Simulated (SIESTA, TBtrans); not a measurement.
# Transport through 4 layers of VN(001) between V(100) leads (relaxed at zero bias, lead layers held), part 2 of 3

Which level of theory is enough for the transmission of 4 layers of VN(001) between V(100) leads (relaxed at zero bias, lead layers held)? The current runs along the third cell vector; the first and last atoms are layers of the leads.

SIESTA 5.4.2 and TBtrans 5.4.2; PBE, numerical atomic orbitals (DZP), PseudoDojo norm-conserving files converted to PSML; other levels are named step by step (the session's first sound run).

So far. Step 2 (Relaxing the channel): The path lists 5 of the run's 6 geometries; the energy of the last one is missing from the table. From the first geometry to the last the energy changes by -0.459 eV. Step 3 (Bulk run of the lead): SIESTA lists orbital radii in bohr. The longest on the lead's atoms, 7.34 bohr, is 3.88 Å, so two such orbitals overlap up to 7.77 Å; the nearest atoms of layers two apart are 10.68 Å apart.

### Step 4. Self-consistent junction, 0 V, case PBE, DZP, periodic

This step: PBE, numerical atomic orbitals (DZP), PseudoDojo norm-conserving files converted to PSML; periodic run of the junction (SIESTA 5.4.2).

System of this step: 4 layers of VN(001) between V(100) leads as built, then relaxed. The cell holds 24 atoms: 20 V and 4 N. Cell: a = 2.990 Å, b = 2.990 Å, c = 32.715 Å, α = 90.0°, β = 90.0°, γ = 90.0°. Regions: left electrode layer, 6 atoms (6 V); scattering region, 12 atoms (8 V and 4 N); right electrode layer, 6 atoms (6 V). The structure's axis is c.

The junction runs as a periodic cell, and its Hamiltonian is saved for the transmission.

Contents of DEV.fdf:

```
SystemLabel DEV
NumberOfAtoms 24
NumberOfSpecies 2
%block ChemicalSpeciesLabel
  1 23 V
  2 7 N
%endblock ChemicalSpeciesLabel
LatticeConstant 1.0 Ang
%block LatticeVectors
  2.990000 0.000000 0.000000
  0.000000 2.990000 0.000000
  0.000000 0.000000 32.715000
%endblock LatticeVectors
AtomicCoordinatesFormat Ang
%block AtomicCoordinatesAndAtomicSpecies
  0.000000 0.000000 0.747500 1
  1.495000 1.495000 2.242500 1
  0.000000 0.000000 3.737500 1
  1.495000 1.495000 5.232500 1
  0.000000 0.000000 6.727500 1
  1.495000 1.495000 8.222500 1
  0.000000 -0.000000 9.787269 1
  1.495000 1.495000 11.293405 1
  1.495000 1.495000 13.209102 2
  0.000000 0.000000 13.329780 1
  0.000000 0.000000 15.337954 2
  1.495000 1.495000 15.217551 1
  1.495000 1.495000 17.377181 2
  -0.000000 0.000000 17.497440 1
  0.000000 0.000000 19.505983 2
  1.495000 1.495000 19.385177 1
  -0.000000 -0.000000 21.421607 1
  1.495000 1.495000 22.927644 1
  0.000000 0.000000 24.492500 1
  1.495000 1.495000 25.987500 1
  0.000000 0.000000 27.482500 1
  1.495000 1.495000 28.977500 1
  0.000000 0.000000 30.472500 1
  1.495000 1.495000 31.967500 1
%endblock AtomicCoordinatesAndAtomicSpecies
XC.Functional GGA
XC.Authors PBE
PAO.BasisSize DZP
PAO.EnergyShift 0.01 Ry
PAO.SplitNorm 0.15
Mesh.Cutoff 300 Ry
ElectronicTemperature 300 K
Spin non-polarized
MaxSCFIterations 200
SCF.MustConverge true
SCF.DM.Tolerance 0.0001
SCF.H.Tolerance 0.001 eV
SCF.Mixer.Method Pulay
SCF.Mixer.Weight 0.05
SCF.Mixer.History 10
WriteMullikenPop 1
%block kgrid.MonkhorstPack
  10 0 0 0.0
  0 10 0 0.0
  0 0 2 0.0
%endblock kgrid.MonkhorstPack
%block TS.Elecs
  Left
  Right
%endblock TS.Elecs
%block TS.Elec.Left
  HS ELEC.TSHS
  DM-init bulk
  chemical-potential Left
  semi-inf-direction -A3
  electrode-position 1
  bulk true
  Eta 0.0001 eV
  Out-of-core true
  tbt.Out-of-core false
%endblock TS.Elec.Left
%block TS.Elec.Right
  HS ELEC.TSHS
  DM-init bulk
  chemical-potential Right
  semi-inf-direction +A3
  electrode-position end -1
  bulk true
  Eta 0.0001 eV
  Out-of-core true
  tbt.Out-of-core false
%endblock TS.Elec.Right
%block TS.ChemPots
  Left
  Right
%endblock TS.ChemPots
%block TS.ChemPot.Left
  mu V/2
  contour.eq
    begin
      C-Left
      T-Left
    end
%endblock TS.ChemPot.Left
%block TS.Contour.C-Left
  part circle
  from -90.0 eV + V/2 to -10 kT + V/2
  points 40
  method g-legendre
%endblock TS.Contour.C-Left
%block TS.Contour.T-Left
  part tail
  from prev to inf
  points 10
  method g-fermi
%endblock TS.Contour.T-Left
%block TS.ChemPot.Right
  mu -V/2
  contour.eq
    begin
      C-Right
      T-Right
    end
%endblock TS.ChemPot.Right
%block TS.Contour.C-Right
  part circle
  from -90.0 eV - V/2 to -10 kT - V/2
  points 40
  method g-legendre
%endblock TS.Contour.C-Right
%block TS.Contour.T-Right
  part tail
  from prev to inf
  points 10
  method g-fermi
%endblock TS.Contour.T-Right
TS.Elecs.Neglect.Principal true
TS.Contours.Eq.Pole 2.5 eV
%block TS.Contours.nEq
  neq
%endblock TS.Contours.nEq
%block TS.Contour.nEq.neq
  part line
  from -|V|/2 - 5 kT to |V|/2 + 5 kT
  delta 0.02 eV
  method mid-rule
%endblock TS.Contour.nEq.neq
Diag.ParallelOverK true
SaveElectrostaticPotential true
DM.UseSaveDM true
SolutionMethod diagon
TS.HS.Save true
```

Command:

```sh
$ OMP_NUM_THREADS=1 mpirun -n 4 siesta DEV.fdf > periodic.scf0.out
```

The program printed:

```text
[set-up: chosen lines alone; mixer, timer, moment and ruler lines and repeats of a warning are left out throughout]
                           *  WELCOME TO SIESTA  *
reinit: Reading from file DEV.fdf
reinit: System Label: DEV
Semicore shell(s) with  8 electrons included in the valence for V
# WARNING: This information might be incomplete!
siesta: System type = bulk
initatomlists: Number of atoms, orbitals, and projectors:     24   432   392
redata: Spin configuration                          = none
redata: Mesh Cutoff                                 =   300.0000 Ry
redata: Max. number of SCF Iter                     =      200
Total number of electrons:   280.000000
siesta: k-grid: Number of k-points = 116
Attempting to read DM from file... Failed...
InitMesh: MESH = 32 x 32 x 360 = 368640
InitMesh: Mesh cutoff (required, used) =   300.000   316.563 Ry
[...]
iscf     Eharris(eV)        E_KS(eV)     FreeEng(eV)     dDmax    Ef(eV) dHmax(eV)
   scf:    1   -36462.530383   -39742.326711   -39742.360236  1.735158 -4.768064346.159579
   scf:    2   333890.789662    75165.128210    75165.095312  8.410007 -7.196203**********
   scf:    3   -55092.019906   -40712.258734   -40712.336921  8.253486 -4.655872207.620118
   scf:    4   -37726.521363   -39419.929524   -39419.991691  0.274829 -4.560695395.094743
   scf:    5   -40679.746738   -41226.692008   -41226.737519  0.609466 -4.920366 49.514374
   scf:    6   -41180.511419   -41210.153533   -41210.200713  0.072288 -5.032188 65.298736
   scf:    7   -41216.921672   -41219.293127   -41219.340246  0.045495 -5.070171 63.356019
   scf:    8   -39518.928577   -40799.267805   -40799.339393  0.363147 -5.841524192.443703
   scf:    9   -41370.510935   -41131.269326   -41131.347220  0.083599 -5.883366106.849374
   scf:   10   -40832.284580   -40994.713659   -40994.791276  0.083473 -5.853414153.443076
   scf:   11   -40944.933203   -40970.408701   -40970.484862  0.031217 -5.848433160.576452
   scf:   12   -39698.895757   -40966.887504   -40966.950078  0.313223 -6.100979160.437886
   scf:   13   -41373.430096   -41280.267265   -41280.333799  0.164927 -6.040834 27.859694
   scf:   14   -41288.117933   -41284.618037   -41284.684725  0.017901 -6.069406 21.048734
   scf:   15   -41241.438161   -41279.739068   -41279.807887  0.064181 -6.082247 29.830889
   scf:   16   -41293.297304   -41290.646215   -41290.713692  0.039687 -6.102647  4.385062
   scf:   17   -41290.873866   -41290.778488   -41290.846093  0.002972 -6.103594  2.616716
   scf:   18   -41290.812406   -41290.859353   -41290.927097  0.004263 -6.104779  0.758777
   scf:   19   -41290.732643   -41290.812881   -41290.880644  0.003166 -6.104146  2.221781
   scf:   20   -41290.834816   -41290.870443   -41290.938164  0.006367 -6.107736  0.582748
   scf:   21   -41290.875961   -41290.874419   -41290.942165  0.000932 -6.108161  0.260818
   scf:   22   -41290.875324   -41290.875172   -41290.942928  0.000519 -6.108280  0.140985
   scf:   23   -41290.875612   -41290.875684   -41290.943474  0.003222 -6.112641  0.271765
   scf:   24   -41290.877527   -41290.876980   -41290.944791  0.002147 -6.115206  0.054584
   scf:   25   -41290.877215   -41290.877132   -41290.944960  0.001064 -6.117236  0.014303
   scf:   26   -41290.877208   -41290.877173   -41290.945010  0.000220 -6.117198  0.010915
   scf:   27   -41290.877194   -41290.877187   -41290.945028  0.000152 -6.117325  0.014641
   scf:   28   -41290.877272   -41290.877235   -41290.945097  0.000508 -6.117427  0.009958
   scf:   29   -41290.877243   -41290.877240   -41290.945108  0.000180 -6.117574  0.006681
   scf:   30   -41290.877245   -41290.877243   -41290.945115  0.000095 -6.117417  0.007371
   scf:   31   -41290.877246   -41290.877245   -41290.945119  0.000089 -6.117433  0.005919
   scf:   32   -41290.877248   -41290.877247   -41290.945129  0.000271 -6.117624  0.006760
   scf:   33   -41290.877243   -41290.877246   -41290.945126  0.000077 -6.117518  0.010748
   scf:   34   -41290.877246   -41290.877247   -41290.945129  0.000036 -6.117551  0.003900
   scf:   35   -41290.877248   -41290.877248   -41290.945131  0.000083 -6.117560  0.004159
   scf:   36   -41290.877242   -41290.877245   -41290.945137  0.000259 -6.117681  0.004491
   scf:   37   -41290.877244   -41290.877245   -41290.945137  0.000025 -6.117763  0.002243
   scf:   38   -41290.877242   -41290.877244   -41290.945139  0.000079 -6.117765  0.002856
   scf:   39   -41290.877242   -41290.877243   -41290.945139  0.000040 -6.117864  0.001759
   scf:   40   -41290.877239   -41290.877241   -41290.945140  0.000093 -6.117961  0.001517
   scf:   41   -41290.877237   -41290.877239   -41290.945141  0.000073 -6.118014  0.000771
SCF Convergence by DM+H criterion
max |DM_out - DM_in|         :     0.0000729663
max |H_out - H_in|      (eV) :     0.0007705385
SCF cycle converged after 41 iterations
[...]
siesta: E_KS(eV) =           -41290.8772
[...]
Max    0.512426    constrained
[...]
siesta: Final energy (eV):
siesta:  Band Struct. =   -9209.050387
siesta:       Kinetic =   17360.870208
siesta:       Hartree =    8159.193045
siesta:         Edftu =       0.000000
siesta:       Eso     =       0.000000
siesta:    Ext. field =       0.000000
siesta:         Exch. =   -6149.566774
siesta:         Corr. =    -411.213753
siesta:     Bulk bias =       0.000000
siesta:   Exch.-corr. =   -6560.780527
siesta:  Ion-electron =  -36233.826904
siesta:       Ion-ion =  -24016.333062
siesta:       Ekinion =       0.000000
siesta: D3 dispersion =       0.000000
siesta:         Total =  -41290.877239
siesta:         Fermi =      -6.118014
siesta: Atomic forces (eV/Ang):
siesta:      1    0.000000    0.000000   -0.016117
siesta:      2    0.000000   -0.000000   -0.019985
siesta:      3    0.000000   -0.000000    0.025712
siesta:      4    0.000000    0.000000    0.005224
siesta:      5    0.000000   -0.000000    0.064313
siesta:      6   -0.000000    0.000000    0.512143
siesta:      7   -0.000000    0.000000   -0.068042
siesta:      8    0.000000   -0.000000   -0.026423
siesta:      9   -0.000000    0.000000   -0.194459
siesta:     10   -0.000000   -0.000000    0.113324
siesta:     11   -0.000000    0.000000    0.008866
siesta:     12    0.000000    0.000000   -0.046984
siesta:     13    0.000000   -0.000000   -0.010793
siesta:     14   -0.000000   -0.000000    0.047947
siesta:     15    0.000000    0.000000    0.193386
siesta:     16   -0.000000   -0.000000   -0.112081
siesta:     17   -0.000000   -0.000000    0.026616
siesta:     18    0.000000    0.000000    0.068852
siesta:     19   -0.000000   -0.000000   -0.512426
siesta:     20    0.000000   -0.000000   -0.064343
siesta:     21    0.000000    0.000000   -0.005248
siesta:     22    0.000000   -0.000000   -0.025640
siesta:     23   -0.000000    0.000000    0.020006
siesta:     24   -0.000000    0.000000    0.016089
siesta: ----------------------------------------
siesta:    Tot    0.000000   -0.000000   -0.000065
[...]
WARNING: BASIS_ENTHALPY and BASIS_HARRIS_ENTHALPY files are deprecated. They will be removed in future releases.
[...]
Mulliken Atomic Populations:
Atom #   charge [q] valence [e]  Species
     1     0.000535   12.999465  V
     2    -0.000049   13.000049  V
     3     0.000919   12.999081  V
     4     0.001826   12.998174  V
     5    -0.007079   13.007079  V
     6     0.007647   12.992353  V
     7    -0.015905   13.015905  V
     8     0.196252   12.803748  V
     9    -0.851730    5.851730  N
    10     0.660262   12.339738  V
    11    -0.810273    5.810273  N
    12     0.817568   12.182432  V
    13    -0.810257    5.810257  N
    14     0.817581   12.182419  V
    15    -0.851720    5.851720  N
    16     0.660265   12.339735  V
    17     0.196282   12.803718  V
    18    -0.015928   13.015928  V
    19     0.007651   12.992349  V
    20    -0.007081   13.007081  V
    21     0.001818   12.998182  V
    22     0.000922   12.999078  V
    23    -0.000043   13.000043  V
    24     0.000538   12.999462  V
--------------------
 Total    -0.000000
[...]
Job completed
Job completed
```

Run time: 5.4 min. Hardware: 4 MPI ranks of Intel Xeon Platinum 8375C at 2.90GHz (Ice Lake), shared host; peak memory 1.2 GiB.

This step gave:

```yaml
free_energy: -41290.9451 eV
fermi_energy: -6.118 eV
orbitals: 432
lead_step: 0.01839 eV
```

This run is periodic; the leads' self-energies come in only at the next step. Counted from each run's Fermi level, the end layer's on-site energies lie 0.018 eV from those of the bulk electrode, a small step on average.

### Step 5. T(E) at 0 V, case PBE, DZP, periodic

This step: PBE, numerical atomic orbitals (DZP), PseudoDojo norm-conserving files converted to PSML; Hamiltonian of the periodic cell between leads' self-energies (TBtrans 5.4.2).

T(E) comes from the Green function of the saved Hamiltonian with both leads attached, energy by energy.

Contents of TBT.fdf:

```
TS.Voltage 0 eV
TBT.HS DEV.TSHS
%block TBT.k
  18 0 0 0.0
  0 18 0 0.0
  0 0 1 0.0
%endblock TBT.k
%block TBT.Contour.line
  from -1.02 eV to 1.02 eV
  delta 0.04 eV
  method mid-rule
%endblock TBT.Contour.line
TBT.T.Bulk true
TBT.DOS.Gf true
TBT.T.Eig 0
TBT.Elecs.Eta 0.0001 eV
%include DEV.fdf
```

Command:

```sh
$ OMP_NUM_THREADS=1 mpirun -n 4 tbtrans TBT.fdf > periodic.tbt0.out
```

The program printed:

```text
[set-up: chosen lines alone; mixer, timer, moment and ruler lines and repeats of a warning are left out throughout]
                           *  WELCOME TO TBtrans  *
reinit: Reading from file TBT.fdf
reinit: System Label: DEV
tbt: Number of transport k-points = 164
tbt: Electronic temperature (reference)             =  300.0000 K
tbt: No applied bias
tbt:           >> Electrodes <<
tbt: >> Left
tbt:   Chemical shift                               =    0.000000 eV
tbt:   Electronic temperature                       =  300.000000 K
tbt:   Electrode self-energy imaginary Eta          =  0.1000E-03 eV
tbt: >> Right
tbt:   Chemical shift                               =    0.000000 eV
tbt:   Electronic temperature                       =  300.000000 K
tbt:   Electrode self-energy imaginary Eta          =  0.1000E-03 eV
ts:              >> TBtrans contour <<
 Left principal cell is perfect!
 Right principal cell is perfect!
Region (12): [A]-device
  [ 7 -- 18 ]
  [ 1 -- 6 ]
  [ 19 -- 24 ]
  [ 14 -- 18 ]
Region (3): [TRI] device region
tbt: [memory] sum of electrode and sparse: 12.675 MB
tbt: Estimated file size of DEV.TBT.nc: 13.890 MB
[...]
Currents (ensure entire Fermi function window):
Left -> Right, V [V] / I [A]:  0.00000     V /  0.00000     A
Left -> Right, V [V] / P [W]:  0.00000     V /  0.00000     W
```

The job ended after 3.2 min (4 MPI ranks; peak memory 0.24 GiB).

Numbers from this step:

- transmission at the Fermi level: 0.2666
- open channels of the lead: 2.537
- conductance: 0.2832 G₀
- conductance per area: 2.45e14 S/m²

One spin. The transmission by energy, zero at the Fermi level:

```
energy (eV)  transmission
     -1.000         0.382
     -0.920         0.402
     -0.880         0.378
     -0.800         0.330
     -0.720         0.279
     -0.640         0.263
     -0.600         0.250
     -0.560         0.291
     -0.520         0.281
     -0.440         0.258
     -0.400         0.282
     -0.360         0.276
     -0.320         0.239
     -0.240         0.232
     -0.160         0.230
     -0.120         0.279
     -0.040         0.254
      0.000         0.267
      0.040         0.314
      0.120         0.362
      0.160         0.382
      0.240         0.341
      0.280         0.364
      0.320         0.333
      0.360         0.297
      0.440         0.267
      0.520         0.160
      0.600         0.198
      0.640         0.203
      0.720         0.235
      0.800         0.179
      0.880         0.211
      0.920         0.207
      1.000         0.215
```

At the mean Fermi level; k in fractions of b1, b2. Transmission by k, the first 40 of 164 rows:

```
      k1       k2    weight        t
 -0.4444        0  0.006173   0.9997
 -0.3889        0  0.006173   0.9503
 -0.3333        0  0.006173    1.032
 -0.2778        0  0.006173    1.729
 -0.2222        0  0.006173   0.5582
 -0.1667        0  0.006173   0.2656
 -0.1111        0  0.006173  9.29e-4
-0.05556        0  0.006173  8.08e-5
       0        0  0.003086  1.87e-5
     0.5        0  0.003086   0.3403
 -0.4444  0.05556  0.006173   0.7298
 -0.3889  0.05556  0.006173   0.8457
 -0.3333  0.05556  0.006173   0.8151
 -0.2778  0.05556  0.006173    1.263
 -0.2222  0.05556  0.006173    0.638
 -0.1667  0.05556  0.006173    0.293
 -0.1111  0.05556  0.006173   0.1087
-0.05556  0.05556  0.006173  1.33e-4
       0  0.05556  0.006173  8.08e-5
 0.05556  0.05556  0.006173  1.33e-4
  0.1111  0.05556  0.006173   0.1087
  0.1667  0.05556  0.006173    0.293
  0.2222  0.05556  0.006173    0.638
  0.2778  0.05556  0.006173    1.263
  0.3333  0.05556  0.006173   0.8151
  0.3889  0.05556  0.006173   0.8457
  0.4444  0.05556  0.006173   0.7298
     0.5  0.05556  0.006173    0.587
 -0.4444   0.1111  0.006173   0.2359
 -0.3889   0.1111  0.006173   0.1168
 -0.3333   0.1111  0.006173   0.1173
 -0.2778   0.1111  0.006173   0.2466
 -0.2222   0.1111  0.006173   0.3513
 -0.1667   0.1111  0.006173   0.3217
 -0.1111   0.1111  0.006173   0.1926
-0.05556   0.1111  0.006173   0.1087
       0   0.1111  0.006173  9.29e-4
 0.05556   0.1111  0.006173   0.1087
  0.1111   0.1111  0.006173   0.1926
  0.1667   0.1111  0.006173   0.3217
```

Mulliken DOS an atom, one spin over height of the atomic layer and energy from the Fermi level.

Ten even steps from '0' (0.2 states/eV) to '9' (38.2 states/eV), each cell a mean:
```
00000000
00000000
00000000
00000000
00000000
00000000
00000000
41000003
00000000
92000000
00000000
00000000
00000000
00000000
00000000
00000000
00000000
00000000
00000000
00000000
00000000
00000000
```
Columns: height of the atomic layer (Å) from 9.79 to 22.9 (not evenly spaced); rows upwards: energy from the Fermi level (eV) from -1 to 1.

One spin. Open channels of the lead against energy, zero at the Fermi level:

```
energy (eV)  open channels of the lead
     -1.000                       1.92
     -0.920                       2.00
     -0.880                       2.02
     -0.800                       2.13
     -0.720                       2.22
     -0.640                       2.31
     -0.600                       2.10
     -0.520                       2.30
     -0.440                       2.18
     -0.360                       2.50
     -0.320                       2.57
     -0.240                       2.85
     -0.160                       2.84
     -0.120                       2.77
     -0.040                       2.62
      0.000                       2.54
      0.040                       2.39
      0.120                       2.23
      0.160                       2.18
      0.240                       1.98
      0.320                       1.71
      0.360                       1.50
      0.440                       1.23
      0.520                       1.20
      0.600                       1.17
      0.640                       1.09
      0.720                       1.05
      0.800                       1.08
      0.880                       1.07
      0.920                       1.07
      1.000                       1.01
```

One spin; device region. Density of states, device against energy, zero at the Fermi level; read off at these points:

```
energy (eV)  density of states, device (states/eV)
     -1.000                                   6.04
     -0.920                                   6.61
     -0.800                                   11.4
     -0.720                                   5.97
     -0.600                                   6.37
     -0.520                                   8.11
     -0.440                                   6.23
     -0.320                                   9.84
     -0.240                                   6.16
     -0.160                                   5.73
     -0.040                                   6.87
      0.000                                   7.08
      0.040                                   7.43
      0.160                                    124
      0.240                                   5.89
      0.320                                   99.7
      0.440                                   6.79
      0.520                                   3.83
      0.600                                   4.01
      0.720                                   5.75
      0.800                                   6.90
      0.920                                   4.75
      1.000                                   3.82
```

The conductance is 0.283 G0. The layers next to the electrodes carry up to 2.9 times the density of states of their neighbours, as a mean over the energy window, which a clean join to the bulk electrodes would not give, so these densities of states aren't the junction's own. In two junctions of this kind that were run again with their own Hamiltonian in the electrode layers, the excess vanished and the conductance moved by 4 and 5 % (one of them with a smaller broadening too); single k-points can move more. By hand: With G0 = 2e²/h = 77.48 µS, G = 0.283 × 77.48 µS = 21.9 µS, a resistance of 45.6 kΩ a cell. Per area that is a resistance of 0.00407 Ω µm², or 3.62 fΩ m² once the contact resistance of the lead's 2.526 channels (thermal mean) is taken off.

[end of part 2 of 3]

[Logs are printed without paths, hosts, clocks, repeated set-up lines and the standing remarks that a program may print on its own settings, such as how far it seeks lower states.]

[Hosts, paths, dates, database ids (printed as entryN), source tags and the programs' standing remarks are cut or masked in the printed files.]

[The hand estimate by Mott's formula is printed only where it lies within 25 % of the full integral.]
